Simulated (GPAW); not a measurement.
**Collinear magnetic orders of Co2 W5 Co2 110 with GPAW**

Aim: find out whether Co2 W5 Co2 110 carries moments, and which collinear order costs least.

Main program and level: GPAW 26.7.0; PBE; plane waves with GPAW's PAW setups, scalar-relativistic.

### Step 1. The structure

The cell holds 9 atoms: 4 Co and 5 W. Cell: a = 2.741 Å, b = 2.741 Å, c = 27.890 Å, α = 90.0°, β = 90.0°, γ = 109.5°. ideal sites on the substrate's mesh, layer spacings from atomic volumes, unrelaxed, 12 A of vacuum. Vacuum lies along c.

### Step 2. Run 1 (ferro ++++)

Parallel moments need no larger cell; this start tests for a ferromagnetic state only.

order1.py reads:

```python
import json
import numpy as np
from ase import Atoms
from ase.parallel import paropen, parprint
from gpaw import GPAW

atoms = Atoms(['Co', 'Co', 'W', 'W', 'W', 'W', 'W', 'Co', 'Co'],
    cell=[[1.5825, -2.237993, 0.0],
         [1.5825, 2.237993, 0.0],
         [0.0, 0.0, 27.889604]],
    scaled_positions=[[0.0, 0.0, 0.215134],
         [0.5, 0.5, 0.271323],
         [0.0, 0.0, 0.339533],
         [0.5, 0.5, 0.419767],
         [0.0, 0.0, 0.5],
         [0.5, 0.5, 0.580233],
         [0.0, 0.0, 0.660467],
         [0.5, 0.5, 0.728677],
         [0.0, 0.0, 0.784866]],
    pbc=True,
    magmoms=[1.8, 1.8, 0.0, 0.0, 0.0, 0.0, 0.0, 1.8, 1.8])
atoms.calc = GPAW(mode={'name': 'pw', 'ecut': 450},
    xc='PBE',
    kpts={'size': (20, 20, 1), 'gamma': True},
    occupations={'name': 'fermi-dirac', 'width': 0.05},
    convergence={'density': 1e-05, 'energy': 1e-05},
    maxiter=200,
    mixer={'name': 'pulay', 'beta': 0.03, 'nmaxold': 8, 'weight': 100},
    symmetry={'tolerance': 1e-4},
    txt='order1.txt')
e = atoms.get_potential_energy(force_consistent=True)
res = {'free_energy': e, 'energy_sigma0': atoms.get_potential_energy(), 'fermi_energy': atoms.calc.get_fermi_level()}
res['moments'] = atoms.get_magnetic_moments().tolist()
res['total'] = atoms.get_magnetic_moment()
parprint('site moments (muB):', np.round(res['moments'], 3))
parprint(f"total moment: {res['total']:.3f} muB")
parprint(f'free energy: {e:.6f} eV')
atoms.calc.write('order1.gpw')
with paropen('results.json', 'w') as f:
    json.dump(res, f)
```

Run with:

```
$ OMP_NUM_THREADS=1 mpirun -n 8 gpaw python order1.py > order1.log
```

Numbers of over 12 decimals in the logs are rounded to 6 here.

Log:

```text
site moments (muB): [ 1.929e+00  1.318e+00 -3.200e-02 -1.000e-02 -1.000e-03 -1.000e-02
 -3.200e-02  1.318e+00  1.929e+00]
total moment: 6.306 muB
free energy: -86.733977 eV

--- order1.txt ---
Input parameters:
  mode=PW(ecut=450),
  convergence={'density': 1e-05, 'energy': 1e-05},
  kpts=MonkhorstPack(size=(20, 20, 1), gamma=True),
  maxiter=200,
  mixer=Pulay(name='pulay', nmaxold=8, beta=0.03, weight=100, sigma=0.015, g_ss=None),
  occupations=Occupations(name='fermi-dirac', width=0.05),
  symmetry=Symmetry(tolerance=0.0001),
  xc=XC(name='PBE')

Diagonalizing LCAO Hamiltonian
Converting LCAO to pw mode

       Co

           Co

       W

           W

       W

           W

       W

           Co

       Co

Atoms  # Å, Bohr magnetons
|   | symbol |        x |        y |         z |    initial magnetic moments |
|---|--------|----------|----------|-----------|-----------------------------|
| 0 |     Co | 0.000000 | 0.000000 |  6.000002 | ( 0.0000,  0.0000,  1.8000) |
| 1 |     Co | 1.582500 | 0.000000 |  7.567091 | ( 0.0000,  0.0000,  1.8000) |
| 2 |      W | 0.000000 | 0.000000 |  9.469441 | ( 0.0000,  0.0000,  0.0000) |
| 3 |      W | 1.582500 | 0.000000 | 11.707135 | ( 0.0000,  0.0000,  0.0000) |
| 4 |      W | 0.000000 | 0.000000 | 13.944802 | ( 0.0000,  0.0000,  0.0000) |
| 5 |      W | 1.582500 | 0.000000 | 16.182469 | ( 0.0000,  0.0000,  0.0000) |
| 6 |      W | 0.000000 | 0.000000 | 18.420163 | ( 0.0000,  0.0000,  0.0000) |
| 7 |     Co | 1.582500 | 0.000000 | 20.322513 | ( 0.0000,  0.0000,  1.8000) |
| 8 |     Co | 0.000000 | 0.000000 | 21.889602 | ( 0.0000,  0.0000,  1.8000) |

Unit cell  # Å
| periodic |        x |         y |         z |   lengths |     angles |
|----------|----------|-----------|-----------|-----------|------------|
|      yes | 1.582500 | -2.237993 |  0.000000 |  2.740970 |  90.000000 |
|      yes | 1.582500 |  2.237993 |  0.000000 |  2.740970 |  90.000000 |
|      yes | 0.000000 |  0.000000 | 27.889604 | 27.889604 | 109.471222 |

Number of symmetries: 8

BZ-sampling:
  Number of BZ points: 400
  Number of IBZ points: 111

  Monkhorst-Pack size: [20, 20, 1]
  Monkhorst-Pack shift: [0.025, 0.025, 0.0]

K-points  # in reciprocal-cell coordinates
|     |                                coordinates |     weight |
|-----|--------------------------------------------|------------|
|   0 | ( -0.00000000,  -0.00000000,   0.00000000) | 0.00250000 |
|   1 | (  0.05000000,  -0.05000000,   0.00000000) | 0.00500000 |
|   2 | (  0.05000000,  -0.00000000,   0.00000000) | 0.01000000 |
|   3 | (  0.05000000,   0.05000000,   0.00000000) | 0.00500000 |
|   4 | (  0.10000000,  -0.10000000,   0.00000000) | 0.00500000 |
|   5 | (  0.10000000,  -0.05000000,   0.00000000) | 0.01000000 |
|   6 | (  0.10000000,  -0.00000000,   0.00000000) | 0.01000000 |
|   7 | (  0.10000000,   0.05000000,   0.00000000) | 0.01000000 |
|   8 | (  0.10000000,   0.10000000,   0.00000000) | 0.00500000 |
|   9 | (  0.15000000,  -0.15000000,   0.00000000) | 0.00500000 |
| ... |                                            |            |
| 110 | (  0.50000000,   0.50000000,   0.00000000) | 0.00250000 |

Plane wave coefficients: 4346
Cutoff: 450.000000 eV

Spin-components: 2 (collinear spins)
Bands:           72
Projectors:      54
Spin-degeneracy: 1
Datatype:        complex128

Parallelization:
  kpt:    8
  domain: 1
  band:   1

Density:
  Valence electrons: 106.0
  Components: 2
  Grid points: [ 14  14 140]
  Charge: 0.0  # |e|

Potential:
  Grid points: [ 14  14 140]

species:
  Co:
    name:    Cobalt
    Z:       27.0
    valence: 9
    core:    18
    charge:  0.0  # [|e|]
    compensation charges:
      type: gauss
      rc: 0.32  # [Å]
      lmax: 2
    cutoffs:
      filter: 1.87  # [Å]
      core: 2.55  # [Å]
    projectors
    | kind |    occ | energy [eV] | rcut [Å] |
    |------|--------|-------------|----------|
    |   4s |  2.000 |      -5.469 |    1.005 |
    |   4p |  0.000 |      -1.277 |    1.058 |
    |   3d |  7.000 |      -8.205 |    1.005 |
    |    s |        |      21.742 |    1.005 |
    |    p |        |      25.934 |    1.058 |
    |    d |        |      19.007 |    1.005 |

    Using partial waves for Co as LCAO basis

  W:
    name:    Tungsten
    Z:       74.0
    valence: 14
    core:    60
    charge:  0.0  # [|e|]
    compensation charges:
      type: gauss
      rc: 0.40  # [Å]
      lmax: 2
    cutoffs:
      filter: 2.36  # [Å]
      core: 3.02  # [Å]
    projectors
    | kind |    occ | energy [eV] | rcut [Å] |
    |------|--------|-------------|----------|
    |   5s |  2.000 |     -78.830 |    1.344 |
    |   6s |  2.000 |      -5.697 |    1.344 |
    |   5p |  6.000 |     -43.233 |    1.355 |
    |   6p |  0.000 |      -1.367 |    1.355 |
    |   5d |  4.000 |      -4.494 |    1.228 |
    |    d |        |      22.717 |    1.228 |

    Using partial waves for W as LCAO basis

Reference energy: -2345469.197898  # eV

eigensolver:
  PPCG
  Converge bands: occupied
  niter=2

density mixing:
  Pulay-Mixer
  Linear mixing parameters: 0.03
  Old densities: 8
  Fourier metric: weight=100, sigma=0.015

occupation numbers:
  Fermi-Dirac:
    width: 0.0500  # eV

poisson solver:
  ecut: 3600.000000  # eV

xc functional:
  name: PBE with 2 nearest neighbor stencil

convergence criteria:
- Maximum integral of absolute [dens]ity change: 1e-05 electrons / valence electron
- Maximum [total energy] change in last 3 cyles: 1e-05 eV / valence electron
- Maximum integral of absolute [eigenst]ate change: 4e-08 eV^2 / valence electron
maximum number of iterations: 200

SCF iterations
|iter     |      energy | eigst |  dens |  magmom |
|---------|-------------|-------|-------|---------|
|iter:   1|       0s |  -90.800874 | +0.22 |       |  +7.2097|
|iter:   2|      13s |  -95.556645 | -0.80 | -0.92 |  +7.1157|
|iter:   3|      26s |  -88.396415 | -1.32 | -0.84 |  +7.1351|
|iter:   4|      39s |  -87.977817 | -2.39 | -1.13 |  +7.0997|
|iter:   5|      53s |  -87.052589 | -1.46 | -1.17 |  +6.9825|
|iter:   6|      65s |  -86.712829 | -1.60 | -1.29 |  +6.8801|
|iter:   7|      78s |  -86.654005 | -1.82 | -1.39 |  +6.7522|
|iter:   8|      91s |  -86.586472 | -2.20 | -1.60 |  +6.7185|
|iter:   9|     104s |  -86.647565 | -2.13 | -1.59 |  +6.6481|
|iter:  10|     116s |  -86.624480 | -2.50 | -1.71 |  +6.5956|
[... 30 iterations left out ...]
|iter:  41|     490s |  -86.696864c| -7.66c| -4.55 |  +6.3066|
|iter:  42|     497s |  -86.696864c| -8.02c| -4.57 |  +6.3065|
|iter:  43|     503s |  -86.696864c| -8.23c| -4.61 |  +6.3064|
|iter:  44|     509s |  -86.696863c| -8.39c| -4.64 |  +6.3063|
|iter:  45|     515s |  -86.696861c| -8.33c| -4.70 |  +6.3062|
|iter:  46|     521s |  -86.696859c| -8.46c| -4.77 |  +6.3062|
|iter:  47|     527s |  -86.696857c| -8.50c| -4.81 |  +6.3063|
|iter:  48|     534s |  -86.696857c| -8.59c| -4.86 |  +6.3062|
|iter:  49|     540s |  -86.696858c| -8.06c| -4.88 |  +6.3058|
|iter:  50|     546s |  -86.696857c| -8.36c| -5.01c|  +6.3058|

Converged in 50 steps
Energy contributions relative to reference atoms: (reference = -2345469.197898)

Energy contributions:
  Kinetic:          72.478509
  Coulomb:         -74.105467
  Zero:              0.942981
  External:          0.000000
  Xc:              -85.975759
  Entropy:          -0.074240
  Spinorbit:         0.000000
  ----------------------------
  Free energy:     -86.733977
  Extrapolated:    -86.696857

dipole moment: (-52.432389, -0.000000, 0.000092)  # |e|*Ang

Total magnetic moment: (0.000000, 0.000000, 6.305793)

Local magnetic moments
|        x |        y |         z |
|----------|----------|-----------|
| 0.000000 | 0.000000 |  1.928903 |  # Co   0
| 0.000000 | 0.000000 |  1.317850 |  # Co   1
| 0.000000 | 0.000000 | -0.031618 |  # W    2
| 0.000000 | 0.000000 | -0.009911 |  # W    3
| 0.000000 | 0.000000 | -0.000987 |  # W    4
| 0.000000 | 0.000000 | -0.009911 |  # W    5
| 0.000000 | 0.000000 | -0.031618 |  # W    6
| 0.000000 | 0.000000 |  1.317850 |  # Co   7
| 0.000000 | 0.000000 |  1.928903 |  # Co   8

Fermi level: 6.668
Eigenvalues  # (at kpt = [-0.000, -0.000, 0.000])
| band index |      eig [eV] | occ [0-1] |      eig [eV] | occ [0-1] |
|------------|---------------|-----------|---------------|-----------|
|          0 |       -67.254 |     1.000 |       -67.259 |     1.000 |
|        ... |               |           |               |           |
|         49 |         5.185 |     1.000 |         6.197 |     1.000 |
|         50 |         5.258 |     1.000 |         6.449 |     0.988 |
|         51 |         5.345 |     1.000 |         6.503 |     0.965 |
|         52 |         5.374 |     1.000 |         6.650 |     0.590 |
|         53 |         5.421 |     1.000 |         6.651 |     0.587 |
|         54 |         5.508 |     1.000 |         6.928 |     0.006 |
|         55 |         5.675 |     1.000 |         7.034 |     0.001 |
|         56 |         5.771 |     1.000 |         7.047 |     0.001 |
|         57 |         6.079 |     1.000 |         7.072 |     0.000 |
|         58 |         6.547 |     0.919 |         7.099 |     0.000 |
|         59 |         7.205 |     0.000 |         7.645 |     0.000 |
|         60 |         8.310 |     0.000 |         8.427 |     0.000 |
|         61 |         8.320 |     0.000 |         8.440 |     0.000 |
|         62 |         8.428 |     0.000 |         8.529 |     0.000 |
|         63 |         8.725 |     0.000 |         8.787 |     0.000 |
|        ... |               |           |               |           |
|         71 |         9.494 |     0.000 |         9.453 |     0.000 |

No gap
No difference between direct/indirect transitions
```

Wall time 9.5 min (8 MPI ranks of Arm Neoverse V2, shared host); peak memory 3 GiB.

Spin moment in the augmentation sphere by atom:

```tsv
atom	spin moment in the augmentation sphere (μB)
Co1	1.93
Co2	1.32
W3	-0.03
W4	-0.01
W5	0.00
W6	-0.01
W7	-0.03
Co8	1.32
Co9	1.93
```

Read from the output:

```
magnetization : 6.306 μB
final state   : ferromagnetic
```

After 50 cycles the largest moment stands at 1.93 μB.

### Step 3. Order 2, typed as antiferro ++--

An opposed order shows whether the pairs that it reverses prefer unlike signs.

order2.py is the script of step 2 with these lines changed:

```diff
@@ -20,3 +20,3 @@
     pbc=True,
-    magmoms=[1.8, 1.8, 0.0, 0.0, 0.0, 0.0, 0.0, 1.8, 1.8])
+    magmoms=[1.8, 1.8, 0.0, 0.0, 0.0, 0.0, 0.0, -1.8, -1.8])
 atoms.calc = GPAW(mode={'name': 'pw', 'ecut': 450},
@@ -29,3 +29,3 @@
     symmetry={'tolerance': 1e-4},
-    txt='order1.txt')
+    txt='order2.txt')
 e = atoms.get_potential_energy(force_consistent=True)
@@ -37,3 +37,3 @@
 parprint(f'free energy: {e:.6f} eV')
-atoms.calc.write('order1.gpw')
+atoms.calc.write('order2.gpw')
 with paropen('results.json', 'w') as f:
```

Run with:

```
$ OMP_NUM_THREADS=1 mpirun -n 8 gpaw python order2.py > order2.log
```

Log:

```text
site moments (muB): [ 1.93   1.32  -0.029 -0.005  0.     0.005  0.029 -1.32  -1.93 ]
total moment: -0.000 muB
free energy: -86.736788 eV

--- order2.txt ---
Input parameters:
  mode=PW(ecut=450),
  convergence={'density': 1e-05, 'energy': 1e-05},
  kpts=MonkhorstPack(size=(20, 20, 1), gamma=True),
  maxiter=200,
  mixer=Pulay(name='pulay', nmaxold=8, beta=0.03, weight=100, sigma=0.015, g_ss=None),
  occupations=Occupations(name='fermi-dirac', width=0.05),
  symmetry=Symmetry(tolerance=0.0001),
  xc=XC(name='PBE')

Diagonalizing LCAO Hamiltonian
Converting LCAO to pw mode

       Co

           Co

       W

           W

       W

           W

       W

           Co

       Co

Atoms  # Å, Bohr magnetons
|   | symbol |        x |        y |         z |    initial magnetic moments |
|---|--------|----------|----------|-----------|-----------------------------|
| 0 |     Co | 0.000000 | 0.000000 |  6.000002 | ( 0.0000,  0.0000,  1.8000) |
| 1 |     Co | 1.582500 | 0.000000 |  7.567091 | ( 0.0000,  0.0000,  1.8000) |
| 2 |      W | 0.000000 | 0.000000 |  9.469441 | ( 0.0000,  0.0000,  0.0000) |
| 3 |      W | 1.582500 | 0.000000 | 11.707135 | ( 0.0000,  0.0000,  0.0000) |
| 4 |      W | 0.000000 | 0.000000 | 13.944802 | ( 0.0000,  0.0000,  0.0000) |
| 5 |      W | 1.582500 | 0.000000 | 16.182469 | ( 0.0000,  0.0000,  0.0000) |
| 6 |      W | 0.000000 | 0.000000 | 18.420163 | ( 0.0000,  0.0000,  0.0000) |
| 7 |     Co | 1.582500 | 0.000000 | 20.322513 | ( 0.0000,  0.0000, -1.8000) |
| 8 |     Co | 0.000000 | 0.000000 | 21.889602 | ( 0.0000,  0.0000, -1.8000) |

Unit cell  # Å
| periodic |        x |         y |         z |   lengths |     angles |
|----------|----------|-----------|-----------|-----------|------------|
|      yes | 1.582500 | -2.237993 |  0.000000 |  2.740970 |  90.000000 |
|      yes | 1.582500 |  2.237993 |  0.000000 |  2.740970 |  90.000000 |
|      yes | 0.000000 |  0.000000 | 27.889604 | 27.889604 | 109.471222 |

Number of symmetries: 4

BZ-sampling:
  Number of BZ points: 400
  Number of IBZ points: 111

  Monkhorst-Pack size: [20, 20, 1]
  Monkhorst-Pack shift: [0.025, 0.025, 0.0]

Plane wave coefficients: 4346
Cutoff: 450.000000 eV

Spin-components: 2 (collinear spins)
Bands:           68
Projectors:      54
Spin-degeneracy: 1
Datatype:        complex128

Parallelization:
  kpt:    8
  domain: 1
  band:   1

Density:
  Valence electrons: 106.0
  Components: 2
  Grid points: [ 14  14 140]
  Charge: 0.0  # |e|

Potential:
  Grid points: [ 14  14 140]

[... setups left out ...]
Reference energy: -2345469.197898  # eV

eigensolver:
  PPCG
  Converge bands: occupied
  niter=2

density mixing:
  Pulay-Mixer
  Linear mixing parameters: 0.03
  Old densities: 8
  Fourier metric: weight=100, sigma=0.015

occupation numbers:
  Fermi-Dirac:
    width: 0.0500  # eV

poisson solver:
  ecut: 3600.000000  # eV

xc functional:
  name: PBE with 2 nearest neighbor stencil

convergence criteria:
- Maximum integral of absolute [dens]ity change: 1e-05 electrons / valence electron
- Maximum [total energy] change in last 3 cyles: 1e-05 eV / valence electron
- Maximum integral of absolute [eigenst]ate change: 4e-08 eV^2 / valence electron
maximum number of iterations: 200

SCF iterations
|iter     |      energy | eigst |  dens |  magmom |
|---------|-------------|-------|-------|---------|
|iter:   1|       0s |  -90.801950 | +0.21 |       |  +0.0000|
|iter:   2|      12s |  -95.423757 | -0.59 | -0.93 |  -0.0000|
|iter:   3|      25s |  -88.390355 | -1.16 | -0.84 |  -0.0000|
|iter:   4|      37s |  -87.991523 | -2.21 | -1.13 |  -0.0000|
|iter:   5|      49s |  -87.078043 | -1.36 | -1.17 |  +0.0000|
|iter:   6|      61s |  -86.713942 | -1.45 | -1.29 |  -0.0000|
|iter:   7|      73s |  -86.619207 | -2.03 | -1.40 |  +0.0000|
|iter:   8|      86s |  -86.579923 | -2.37 | -1.54 |  -0.0000|
|iter:   9|      98s |  -86.644867 | -2.03 | -1.60 |  +0.0001|
|iter:  10|     110s |  -86.618840 | -3.10 | -1.70 |  -0.0004|
[... 35 iterations left out ...]
|iter:  46|     528s |  -86.699071c| -6.91 | -4.06 |  -0.0000|
|iter:  47|     540s |  -86.699088c| -7.13 | -4.32 |  -0.0000|
|iter:  48|     546s |  -86.699092c| -7.86c| -4.56 |  -0.0000|
|iter:  49|     551s |  -86.699095c| -7.63c| -4.63 |  -0.0000|
|iter:  50|     557s |  -86.699096c| -7.99c| -4.71 |  -0.0000|
|iter:  51|     562s |  -86.699097c| -8.15c| -4.73 |  -0.0000|
|iter:  52|     567s |  -86.699098c| -8.46c| -4.76 |  -0.0000|
|iter:  53|     573s |  -86.699097c| -8.48c| -4.83 |  -0.0000|
|iter:  54|     579s |  -86.699098c| -8.68c| -4.90 |  -0.0000|
|iter:  55|     584s |  -86.699098c| -8.92c| -5.01c|  -0.0000|

Converged in 55 steps
Energy contributions relative to reference atoms: (reference = -2345469.197898)

Energy contributions:
  Kinetic:          72.475340
  Coulomb:         -74.099201
  Zero:              0.940072
  External:          0.000000
  Xc:              -85.977619
  Entropy:          -0.075381
  Spinorbit:         0.000000
  ----------------------------
  Free energy:     -86.736788
  Extrapolated:    -86.699098

dipole moment: (-52.432475, 0.000000, 0.000092)  # |e|*Ang

Total magnetic moment: (0.000000, 0.000000, -0.000000)

Local magnetic moments
|        x |        y |         z |
|----------|----------|-----------|
| 0.000000 | 0.000000 |  1.930040 |  # Co   0
| 0.000000 | 0.000000 |  1.320255 |  # Co   1
| 0.000000 | 0.000000 | -0.028940 |  # W    2
| 0.000000 | 0.000000 | -0.005270 |  # W    3
| 0.000000 | 0.000000 |  0.000000 |  # W    4
| 0.000000 | 0.000000 |  0.005270 |  # W    5
| 0.000000 | 0.000000 |  0.028940 |  # W    6
| 0.000000 | 0.000000 | -1.320255 |  # Co   7
| 0.000000 | 0.000000 | -1.930040 |  # Co   8

Fermi level: 6.668
Eigenvalues  # (at kpt = [-0.000, -0.000, 0.000])
| band index |      eig [eV] | occ [0-1] |      eig [eV] | occ [0-1] |
|------------|---------------|-----------|---------------|-----------|
|          0 |       -67.258 |     1.000 |       -67.258 |     1.000 |
|        ... |               |           |               |           |
|         49 |         5.739 |     1.000 |         5.739 |     1.000 |
|         50 |         5.940 |     1.000 |         5.940 |     1.000 |
|         51 |         5.995 |     1.000 |         5.995 |     1.000 |
|         52 |         6.118 |     1.000 |         6.118 |     1.000 |
|         53 |         6.196 |     1.000 |         6.196 |     1.000 |
|         54 |         6.523 |     0.948 |         6.523 |     0.948 |
|         55 |         6.652 |     0.579 |         6.652 |     0.579 |
|         56 |         6.663 |     0.526 |         6.663 |     0.526 |
|         57 |         7.044 |     0.001 |         7.044 |     0.001 |
|         58 |         7.083 |     0.000 |         7.083 |     0.000 |
|         59 |         7.466 |     0.000 |         7.466 |     0.000 |
|         60 |         8.317 |     0.000 |         8.317 |     0.000 |
|         61 |         8.416 |     0.000 |         8.416 |     0.000 |
|         62 |         8.486 |     0.000 |         8.486 |     0.000 |
|         63 |         8.756 |     0.000 |         8.756 |     0.000 |
|         64 |         8.834 |     0.000 |         8.834 |     0.000 |
|        ... |               |           |               |           |
|         67 |         8.966 |     0.000 |         8.966 |     0.000 |

No gap
No difference between direct/indirect transitions
```

The job ended after 10 min (8 MPI ranks; peak memory 2.9 GiB).

Spin moment in the augmentation sphere by atom:

```tsv
atom	spin moment in the augmentation sphere (μB)
Co1	1.93
Co2	1.32
W3	-0.03
W4	-0.01
W5	0.00
W6	0.01
W7	0.03
Co8	-1.32
Co9	-1.93
```

This step gave:

| Property | Result |
| --- | --- |
| magnetization | 0 μB |
| final state | antiferromagnetic |

It lies 0.703 meV a seeded atom under the first start, and its largest moment is 1.93 μB against 1.93 μB.

### Step 4. Energies of the orders

These are free energies at a smearing of 0.05 eV, so its entropy term is in the differences. They are divided by the number of seeded atoms, so that cells of unlike size compare.

Orders:

```tsv
start	final state	typed order kept	energy over the lowest (meV a seeded atom)	largest site moment (μB)	net moment (μB a primitive cell)	mesh matched	CPU time (s)
ferro ++++	ferromagnetic	yes	0.7028	1.929	6.306	yes	4548
antiferro ++--	antiferromagnetic	yes	0	1.93	0	yes	4849
```

### Step 5. Summary of results

| Quantity | Value |
| --- | --- |
| lowest state found | antiferromagnetic (typed antiferro ++--) |
| largest site moment | 1.93 μB |
| next state | ferromagnetic, 0.703 meV a seeded atom higher |

The lowest state found is antiferromagnetic, reached from the start antiferro ++--, with moments up to 1.93 μB. The two lowest states lie so close that the mesh, the functional or spin–orbit coupling could swap them. Only 2 starts are shown; other collinear patterns, canted and longer-period orders are not.

[Logs and program files are shortened in this print: banners, set-up blocks, solver, clock and traceback lines can be left out without a mark of their own.]

[Logs are printed without paths, hosts, clocks, repeated set-up lines and the standing remarks that a program may print on its own settings, such as how far it seeks lower states.]

[Hosts, paths, dates, database ids (printed as entryN), source tags and the programs' standing remarks are cut or masked in the printed files.]

[Where a cell is said to come from a database of computed structures, the database is the Materials Project.]
